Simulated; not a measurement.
# Gaps and decay in SnS2/ZnCl2 stacks, part 2 of 4

Wanted: band edges and complex bands along the stacking of SnS2/ZnCl2. The crystals are SnS2 1T layers and ZnCl2 1T layers, on a common net of side 3.68 Å (+0.0 % and +2.2 % against typed lattice constants near PBE's). Layer spacings come from each crystal relaxed along the normal on that net, and the joins take the mean spacing. The stacks are then relaxed. The first steps treat the bulk crystals alone.

PBE+D3(BJ) DFT, plane waves, PAW files (the session's first sound run).

So far, gap on path (eV): step 3 (the bulk crystal and its band edges, strain 0, crystal SnS2 …) 1.19.

### Step 4. Relaxing along the normal, strain 0.0222, crystal ZnCl2 1T layers

This step: PBE+D3(BJ) DFT, plane waves, PAW files.

System of this step: ZnCl2. Symmetry: P-3m1, No. 164, trigonal system. Conventional cell: a = 3.680 Å, b = 3.680 Å, c = 5.900 Å, α = 90.00°, β = 90.00°, γ = 120.00°. Cl has 3 Zn at 2.52 Å nearest. Nearest to Zn lie 6 Cl at 2.52 Å. Farther neighbours and most contacts between anions are not listed.

The crystal is held to the common net and relaxed along the normal.

Contents of input.yaml:

```yaml
crystal:
  lattice:
    - [3.68, 0.0, 0.0]
    - [-1.84, 3.1869734859, 0.0]
    - [0.0, 0.0, 5.9]
  atoms:
    - { symbol: Cl, position: [0.3333333333, 0.6666666667, 0.0] }
    - { symbol: Zn, position: [0.0, 0.0, 0.2288135593] }
    - { symbol: Cl, position: [0.6666666667, 0.3333333333, 0.4576271186] }
kpoints:
  mp_grid: { grid: [8, 8, 4] }
scf:
  occupations: { method: fixed }
  max_iter: 120
hamiltonian:
  xc: pbe
  dispersion: d3bj
output: {}
relax:
  f_tol: 0.01
  max_steps: 40
  cell: { fix: [a, b, angles] }
```

Command:

```bash
> dft run input.yaml --threads 4 --pin off --max-ram 8192MiB --backend cpu --events-out ev --progress --plain --runs-dir out
```

Numbers of over 12 decimals in the logs are rounded to 6 here.

Log:

```text
[...]
Crystal: 3 atoms, lattice volume = 69.196 Å³
Basis set: ecut = 420 eV, 1387 PW (Γ), exchange–correlation on 50×50×80 points (8 copies of the dense FFT grid, shifted against one another)
Bands: 17, of which v1, the nominal top of the filled ones, is band 13 counted from 1 (12 counted from 0)
Symmetry: 12 space group operations
[...]
k-points: 35 of 256
[...]
SCF iter   1: F=—  HF=-5481.904765 eV  |F-HF|=—  |Δ(HF+E_count)|=         —  Δρ=1.02e-3  dr2=8.88e-4  ethr=1.77e-3  ⟨swp⟩=4.9  Hψ=2881  notcnv=0  defer=67
[...]
SCF iter   7: F=-5481.904383 eV  HF=-5481.904383 eV  |F-HF|=5.77e-9  |Δ(HF+E_count)|=   3.10e-8  Δρ=1.66e-6  dr2=2.84e-9  ethr=3.85e-10  ⟨swp⟩=4.0  Hψ=2098  notcnv=0
SCF 1 converged in 7 iterations: F = -5481.904383 eV  dr2 = 2.84e-9
[...]
relax step   1: F+E_penalty+E_count = -5481.90438274 eV  Δ(F+E_penalty+E_count) = +0.000e0 eV  max|allowed force component| = 1.537e-1 eV/Å  Δτ_max = 0.0000 Å  P = -2.877 GPa  Ω = 69.196 Å³  fix = [a, b, alpha, beta, gamma]  reactions: a -3.618, b -3.618 GPa  (7 SCF iters, dr2 threshold 1.00e-7 eV, accepted)
Crystal: 3 atoms, lattice volume = 68.411 Å³
Basis set: ecut = 420 eV, 1363 PW (Γ), exchange–correlation on 50×50×80 points (8 copies of the dense FFT grid, shifted against one another)
[...]
SCF iter   5: F=-5481.910124 eV  HF=-5481.910124 eV  |F-HF|=1.32e-7  |Δ(HF+E_count)|=   2.07e-6  Δρ=9.42e-6  dr2=7.22e-8  ethr=1.15e-9  ⟨swp⟩=3.1  Hψ=2556  notcnv=0
SCF 2 converged in 5 iterations: F = -5481.910124 eV  dr2 = 7.22e-8
relax step   2: F+E_penalty+E_count = -5481.91012423 eV  Δ(F+E_penalty+E_count) = -5.741e-3 eV  max|allowed force component| = 2.280e-2 eV/Å  Δτ_max = 0.0109 Å  P = -2.138 GPa  Ω = 68.411 Å³  energy of the carried Pulay correction = +2.131e-4 eV  fix = [a, b, alpha, beta, gamma]  reactions: a -3.072, b -3.072 GPa  (5 SCF iters, dr2 threshold 3.00e-7 eV, accepted)
Crystal: 3 atoms, lattice volume = 67.476 Å³
Basis set: ecut = 420 eV, 1339 PW (Γ), exchange–correlation on 50×50×80 points (8 copies of the dense FFT grid, shifted against one another)
[...]
SCF iter   6: F=-5481.912083 eV  HF=-5481.912083 eV  |F-HF|=5.33e-8  |Δ(HF+E_count)|=   4.39e-7  Δρ=6.23e-6  dr2=2.82e-8  ethr=7.09e-10  ⟨swp⟩=4.9  Hψ=2159  notcnv=0
SCF 3 converged in 6 iterations: F = -5481.912083 eV  dr2 = 2.82e-8
relax step   3: F+E_penalty+E_count = -5481.91208284 eV  Δ(F+E_penalty+E_count) = -1.959e-3 eV  max|allowed force component| = 2.120e-2 eV/Å  Δτ_max = 0.0163 Å  P = -2.047 GPa  Ω = 67.476 Å³  energy of the carried Pulay correction = +4.704e-4 eV  fix = [a, b, alpha, beta, gamma]  reactions: a -3.039, b -3.039 GPa  (6 SCF iters, dr2 threshold 1.84e-7 eV, accepted)
[...]
relax step   4: F+E_penalty+E_count = -5481.91267428 eV  Δ(F+E_penalty+E_count) = -5.914e-4 eV  max|allowed force component| = 4.583e-4 eV/Å  Δτ_max = 0.0155 Å  P = -2.023 GPa  Ω = 66.732 Å³  energy of the carried Pulay correction = +6.775e-4 eV  fix = [a, b, alpha, beta, gamma]  reactions: a -3.057, b -3.057 GPa  (6 SCF iters, dr2 threshold 2.81e-8 eV, accepted)
[...]
relax step   5: F+E_penalty+E_count = -5481.91265139 eV  Δ(F+E_penalty+E_count) = +2.289e-5 eV  max|allowed force component| = 1.416e-4 eV/Å  Δτ_max = 0.0024 Å  P = -2.046 GPa  Ω = 66.874 Å³  energy of the carried Pulay correction = +6.379e-4 eV  fix = [a, b, alpha, beta, gamma]  reactions: a -3.068, b -3.068 GPa  (8 SCF iters, accepted)
[...]
SCF iter   6: F=-5481.912082 eV  HF=-5481.912082 eV  |F-HF|=1.00e-11  |Δ(HF+E_count)|=  1.18e-10  Δρ=1.14e-7  dr2=3.26e-12  ethr=1.00e-12  ⟨swp⟩=6.0  Hψ=2801  notcnv=0
SCF 6 converged in 6 iterations: F = -5481.912082 eV  dr2 = 3.26e-12
relax step   6: F+E_penalty+E_count = -5481.91208240 eV  Δ(F+E_penalty+E_count) = +5.690e-4 eV  max|allowed force component| = 2.584e-4 eV/Å  Δτ_max = 0.0000 Å  P = -2.047 GPa  Ω = 66.874 Å³  fix = [a, b, alpha, beta, gamma]  reactions: a -3.067, b -3.067 GPa  stress off target by 7.37e-3 GPa on what of the cell is left free  SCF on the basis re-selected at this cell (its energy is not comparable with the rows above)  (6 SCF iters)
[...]
SCF converged after 6 iterations
Free energy (F): -5481.912082 eV
[...]
Internal energy: -5481.912082 eV  (E = F + TS)
E sigma→0 (E₀):  -5481.912082 eV
Fermi energy:    2.629106 eV
[...]
--- Forces (eV/Å), atoms counted from 1 ---
  atom   1  Cl     0.00000000     0.00000000    -0.00025843
  atom   2  Zn     0.00000000     0.00000000     0.00000000
  atom   3  Cl     0.00000000    -0.00000000     0.00025843
  max |Σ_I F_I| component: 3.70e-17 eV/Å
--- Stress (GPa, compression-positive) ---
       -3.067488       0.000000      -0.000000
        0.000000      -3.067488       0.000000
       -0.000000       0.000000      -0.007371
  P = ⅓ Tr σ = -2.0474 GPa (-20.474 kbar)
--- Relaxed structure (5 steps of the walk, 5 accepted, 1 SCFs on fresh bases) ---
[...]
cell:  # Å, volume = 66.8740 Å³
    - [3.680000, 0, 0]
    - [-1.840000, 3.186973, 0]
    - [0, 0, 5.702048]
  atoms:
    - { symbol: Cl, position: [0.333333, 0.666667, -0.00313007] }
    - { symbol: Zn, position: [0, 0, 0.228814] }
    - { symbol: Cl, position: [0.666667, 0.333333, 0.460757] }
```

The job ended after 3.6 s (4 threads of Intel Xeon 6975P-C (Granite Rapids), shared host; peak memory 0.44 GiB).

The steps of the relaxation:

```tsv
step	energy less that of the first step (eV)	largest force component (eV/Å)	pressure (GPa)	volume (Å³)
1	0.0000	0.1537	-2.88	69.20
2	-0.0057	0.0228	-2.14	68.41
3	-0.0077	0.0212	-2.05	67.48
4	-0.0083	0.0005	-2.02	66.73
5	-0.0083	0.0001	-2.05	66.87
6*	-0.0077	0.0003	-2.05	66.87
```

Relaxation steps marked * repeat the geometry before them on a plane-wave basis chosen anew for their cell, so energy and pressure can jump there.

Forces are held to the 12 operations that the run works with; a distortion that breaks them can't arise in this run.

```tsv
conventional cell, symmetrised	before	after	change
a (Å)	3.680	3.680	-0.0 %
b (Å)	3.680	3.680	-0.0 %
c (Å)	5.900	5.702	-3.4 %
volume (Å³/atom)	23.07	22.29	-3.4 %
```

The atoms that moved most (Å, as changes of fractional coordinates times the final cell):

```tsv
atom	dx	dy	dz	length
Cl1	0.000	0.000	-0.018	0.018
Cl3	0.000	0.000	0.018	0.018
```

The relaxed structure:

```xyz
3
Lattice="3.6800 0.0000 0.0000 -1.8400 3.1870 0.0000 0.0000 0.0000 5.7020" Properties=species:S:1:pos:R:3 pbc="T T T"
Cl    0.0000    2.1246   -0.0178
Zn    0.0000    0.0000    1.3047
Cl    1.8400    1.0623    2.6273
```

This step gave:

```
free energy  : -5481.9121 eV
Fermi energy : 2.629 eV
pressure     : -2.047 GPa
```

The relaxation ends with a largest force component of 2.6e-4 eV/Å.

### Step 5. Band edges, strain 0.0222, crystal ZnCl2 1T layers

This step: PBE DFT, plane waves, PAW files.

The band edges of the next crystal.

Contents of input.yaml:

```yaml
crystal:
  lattice:
    - [3.68, 0.0, 0.0]
    - [-1.84, 3.1869734859, 0.0]
    - [0.0, 0.0, 5.7020480038]
  atoms:
    - { symbol: Cl, position: [0.3333333333, 0.6666666667, -0.0031300727] }
    - { symbol: Zn, position: [0.0, 0.0, 0.2288135593] }
    - { symbol: Cl, position: [0.6666666667, 0.3333333333, 0.4607571913] }
kpoints:
  mp_grid: { grid: [8, 8, 4] }
  band_path: { path: [VBM, CBM], npoints: 24 }
scf:
  occupations: { method: fixed }
  max_iter: 120
hamiltonian:
  xc: pbe
output:
  eigenvalues: true
checkpoint:
  write: ZnCl2.run
  compress: false
  write_wavefunctions: false
```

Log:

```text
[...]
Crystal: 3 atoms, lattice volume = 66.874 Å³
Basis set: ecut = 420 eV, 1339 PW (Γ)
Bands: 17, of which v1, the nominal top of the filled ones, is band 13 counted from 1 (12 counted from 0)
Symmetry: 12 space group operations
[...]
k-points: 35 of 256
[...]
SCF iter   1: F=—  HF=-5481.238991 eV  |F-HF|=—  |Δ(HF+E_count)|=         —  Δρ=1.09e-3  dr2=5.98e-4  ethr=1.77e-3  ⟨swp⟩=4.9  Hψ=2864  notcnv=0  defer=67
[...]
SCF iter   8: F=-5481.238702 eV  HF=-5481.238702 eV  |F-HF|=6.68e-9  |Δ(HF+E_count)|=   3.77e-8  Δρ=3.33e-6  dr2=9.56e-9  ethr=3.85e-10  ⟨swp⟩=5.8  Hψ=2182  notcnv=0
SCF 1 converged in 8 iterations: F = -5481.238702 eV  dr2 = 9.56e-9
[...]
SCF converged after 8 iterations
Free energy (F): -5481.238702 eV
[...]
Internal energy: -5481.238702 eV  (E = F + TS)
E sigma→0 (E₀):  -5481.238702 eV
Fermi energy:    2.629181 eV
[...]
--- Band table (eV; the first three rows and the last of 35) ---
  k-point 0: bands = [... 9 lower, 2.0732, 2.3724, 2.3724, 2.6292, 6.4864, 8.9556, 11.5429, 11.5429]
  k-point 1: bands = [... 9 lower, 2.0296, 2.0755, 2.4220, 2.4220, 6.9666, 8.9782, 11.4424, 11.4424]
  k-point 2: bands = [... 9 lower, 1.9949, 1.9949, 2.4626, 2.4626, 7.4355, 8.9679, 11.3510, 11.3510]
  k-point 34: bands = [... 9 lower, 0.0967, 0.6957, 2.4594, 2.5404, 8.0083, 11.0682, 11.3699, 12.2884]
```

It took 1.8 s on 4 threads; peak memory 0.41 GiB.

This step gave:

```
free energy         : -5481.2387 eV
gap on the k-mesh   : 3.857 eV
gap on path         : 3.857 eV, by band count; negative where bands overlap
edge places on path : 0, 0 1/A along the path
```

Levels at VBM (eV): -5.05, -5.05, -5.00, -4.63, -4.63, -3.20, -0.56, -0.56, -0.26, -0.26, 0.00, 3.86, 6.33.

The searched edges give 3.86 eV, as on the mesh.

### Step 6. Relaxing the interfaces, stack SnS2 6 / ZnCl2 6, atomic layers of each crystal 6×6

This step: PBE+D3(BJ) DFT, plane waves, PAW files.

System of this step: SnS2 (6) / ZnCl2 (6). The cell holds 12 atoms: 4 S, 2 Sn, 4 Cl and 2 Zn. Cell: a = 3.680 Å, b = 3.680 Å, c = 22.988 Å, α = 90.0°, β = 90.0°, γ = 120.0°. Regions: 0: SnS2, 6 atoms (4 S and 2 Sn); 1: ZnCl2, 6 atoms (4 Cl and 2 Zn). The structure's axis is c.

The stack is relaxed at a fixed cell, since the spacings at the joins were only estimated. The total length stays as laid.

Contents of input.yaml:

```yaml
crystal:
  lattice:
    - [3.68, 0.0, 0.0]
    - [-1.84, 3.1869734859, 0.0]
    - [0.0, 0.0, 22.9878086378]
  atoms:
    - { symbol: S, position: [0.3333333333, 0.6666666667, 0.0] }
    - { symbol: Sn, position: [0.0, 0.0, 0.0641431189] }
    - { symbol: S, position: [0.6666666667, 0.3333333333, 0.1282862377] }
    - { symbol: S, position: [0.3333333333, 0.6666666667, 0.25195339] }
    - { symbol: Sn, position: [0.0, 0.0, 0.3160965089] }
    - { symbol: S, position: [0.6666666667, 0.3333333333, 0.3802396277] }
    - { symbol: Cl, position: [0.3333333333, 0.6666666667, 0.5085636772] }
    - { symbol: Zn, position: [0.0, 0.0, 0.5660965089] }
    - { symbol: Cl, position: [0.6666666667, 0.3333333333, 0.6236293405] }
    - { symbol: Cl, position: [0.3333333333, 0.6666666667, 0.7566102872] }
    - { symbol: Zn, position: [0.0, 0.0, 0.8141431189] }
    - { symbol: Cl, position: [0.6666666667, 0.3333333333, 0.8716759505] }
kpoints:
  mp_grid: { grid: [8, 8, 2] }
scf:
  occupations: { method: fixed }
  max_iter: 120
hamiltonian:
  xc: pbe
  dispersion: d3bj
output:
  eigenvalues: false
  forces: true
relax:
  f_tol: 0.02
  max_steps: 40
```

Log:

```text
settings of this run that can trade accuracy for cost: output.eigenvalues: false. Do not mix this run's numbers with those of runs without the same settings; the input reference describes each key
[...]
Crystal: 12 atoms, lattice volume = 269.602 Å³
Basis set: ecut = 420 eV, 5297 PW (Γ), exchange–correlation on 50×50×320 points (8 copies of the dense FFT grid, shifted against one another)
Bands: 64, of which v1, the nominal top of the filled ones, is band 52 counted from 1 (51 counted from 0)
Symmetry: 12 space group operations
[...]
k-points: 20 of 128
[...]
SCF iter   1: F=—  HF=-26624.593858 eV  |F-HF|=—  |Δ(HF+E_count)|=         —  Δρ=1.23e-3  dr2=1.50e-2  ethr=1.77e-3  ⟨swp⟩=4.7  Hψ=4376  notcnv=0  defer=200
[...]
SCF iter   6: F=-26624.591448 eV  HF=-26624.591450 eV  |F-HF|=2.04e-6  |Δ(HF+E_count)|=   6.29e-7  Δρ=2.40e-5  dr2=1.67e-6  ethr=8.62e-9  ⟨swp⟩=2.9  Hψ=4601  notcnv=0
SCF 1 converged in 6 iterations: F = -26624.591448 eV  dr2 = 1.67e-6
[...]
relax step   1: F+E_penalty+E_count = -26624.59144775 eV  Δ(F+E_penalty+E_count) = +0.000e0 eV  max|allowed force component| = 3.539e-2 eV/Å  Δτ_max = 0.0000 Å  (6 SCF iters, dr2 threshold 1.00e-5 eV, accepted)
[...]
SCF iter   9: F=-26624.578013 eV  HF=-26624.578013 eV  |F-HF|=2.86e-8  |Δ(HF+E_count)|=   3.36e-7  Δρ=3.26e-6  dr2=6.15e-8  ethr=9.62e-11  ⟨swp⟩=3.0  Hψ=5023  notcnv=0
SCF 2 converged in 9 iterations: F = -26624.578013 eV  dr2 = 6.15e-8
relax step   2: F+E_penalty+E_count = -26624.57801340 eV  Δ(F+E_penalty+E_count) = +1.343e-2 eV  max|allowed force component| = 6.292e-2 eV/Å  Δτ_max = 0.0933 Å  (9 SCF iters, rejected (line search))
SCF iter   1: F=—  HF=-26624.644421 eV  |F-HF|=—  |Δ(HF+E_count)|=         —  Δρ=8.90e-3  dr2=2.55e-1  ethr=2.35e-3  ⟨swp⟩=3.5  Hψ=2957  notcnv=0  defer=156
[...]
SCF iter   9: F=-26624.592559 eV  HF=-26624.592559 eV  |F-HF|=3.02e-8  |Δ(HF+E_count)|=   1.90e-7  Δρ=2.25e-6  dr2=2.60e-8  ethr=9.62e-11  ⟨swp⟩=4.2  Hψ=4259  notcnv=0
SCF 3 converged in 9 iterations: F = -26624.592559 eV  dr2 = 2.60e-8
relax step   3: F+E_penalty+E_count = -26624.59255878 eV  Δ(F+E_penalty+E_count) = -1.111e-3 eV  max|allowed force component| = 1.074e-2 eV/Å  Δτ_max = 0.0261 Å  (9 SCF iters, accepted)
SCF converged after 9 iterations
Free energy (F): -26624.592559 eV
[...]
Internal energy: -26624.592559 eV  (E = F + TS)
E sigma→0 (E₀):  -26624.592559 eV
Fermi energy:    5.138743 eV
[...]
--- Forces (eV/Å), atoms counted from 1 ---
  atom   1  S      0.00000000     0.00000000    -0.01074196
  atom   2  Sn     0.00000000    -0.00000000     0.00176036
  atom   3  S      0.00000000    -0.00000000     0.01038668
  atom   4  S      0.00000000     0.00000000    -0.01038668
  atom   5  Sn    -0.00000000     0.00000000    -0.00176036
  atom   6  S      0.00000000    -0.00000000     0.01074196
  atom   7  Cl     0.00000000     0.00000000    -0.00358331
  atom   8  Zn    -0.00000000     0.00000000    -0.00152055
  atom   9  Cl     0.00000000    -0.00000000     0.00366770
  atom  10  Cl     0.00000000     0.00000000    -0.00366770
  atom  11  Zn     0.00000000     0.00000000     0.00152055
  atom  12  Cl    -0.00000000    -0.00000000     0.00358331
  max |Σ_I F_I| component: 1.11e-16 eV/Å
--- Relaxed structure (3 steps of the walk, 2 accepted, 0 SCFs on fresh bases) ---
  F+E_penalty+E_count = -26624.59255878 eV   max|allowed force component| = 1.074e-2 eV/Å
  atoms:
    - { symbol: S, position: [0.333333, 0.666667, 0.000728508] }
    - { symbol: Sn, position: [4.435179039574203e-19, 0, 0.064783] }
    - { symbol: S, position: [0.666667, 0.333333, 0.128868] }
    - { symbol: S, position: [0.333333, 0.666667, 0.251372] }
    - { symbol: Sn, position: [-4.435179039574211e-19, 0, 0.315457] }
    - { symbol: S, position: [0.666667, 0.333333, 0.379511] }
    - { symbol: Cl, position: [0.333333, 0.666667, 0.509698] }
    - { symbol: Zn, position: [6.782017590498624e-19, 0, 0.567074] }
    - { symbol: Cl, position: [0.666667, 0.333333, 0.624508] }
    - { symbol: Cl, position: [0.333333, 0.666667, 0.755731] }
    - { symbol: Zn, position: [-6.782017590498621e-19, 0, 0.813165] }
    - { symbol: Cl, position: [0.666667, 0.333333, 0.870542] }
[...]
```

Wall time 12 s (4 threads); peak memory 0.96 GiB.

Relaxation path:

```tsv
step	energy less that of the first step (eV)	largest force component (eV/Å)
1	0.0000	0.0354
2	0.0134	0.0629
3	-0.0011	0.0107
```

Relaxation step 2 was tried and not accepted.

Forces are held to the 12 operations that the run works with; a distortion that breaks them can't arise in this run.

The atoms that moved most (Å):

```tsv
atom	dx	dy	dz	length
Cl7	0.000	0.000	0.026	0.026
Cl12	0.000	0.000	-0.026	0.026
Zn11	0.000	0.000	-0.022	0.022
Zn8	0.000	0.000	0.022	0.022
Cl9	0.000	0.000	0.020	0.020
Cl10	0.000	0.000	-0.020	0.020
S1	0.000	0.000	0.017	0.017
S6	0.000	0.000	-0.017	0.017
```

Numbers from this step:

| Property | Result |
| --- | --- |
| free energy | -26624.5926 eV |
| Fermi energy | 5.139 eV |

The largest force component on a free atom ends at 0.011 eV/Å.

(Part 2 of 4 ends here.)

[Logs are printed without paths, hosts, clocks, repeated set-up lines and the standing remarks that a program may print on its own settings, such as how far it seeks lower states.]

[Hosts, paths, dates, database ids (printed as entryN), source tags and the programs' standing remarks are cut or masked in the printed files.]
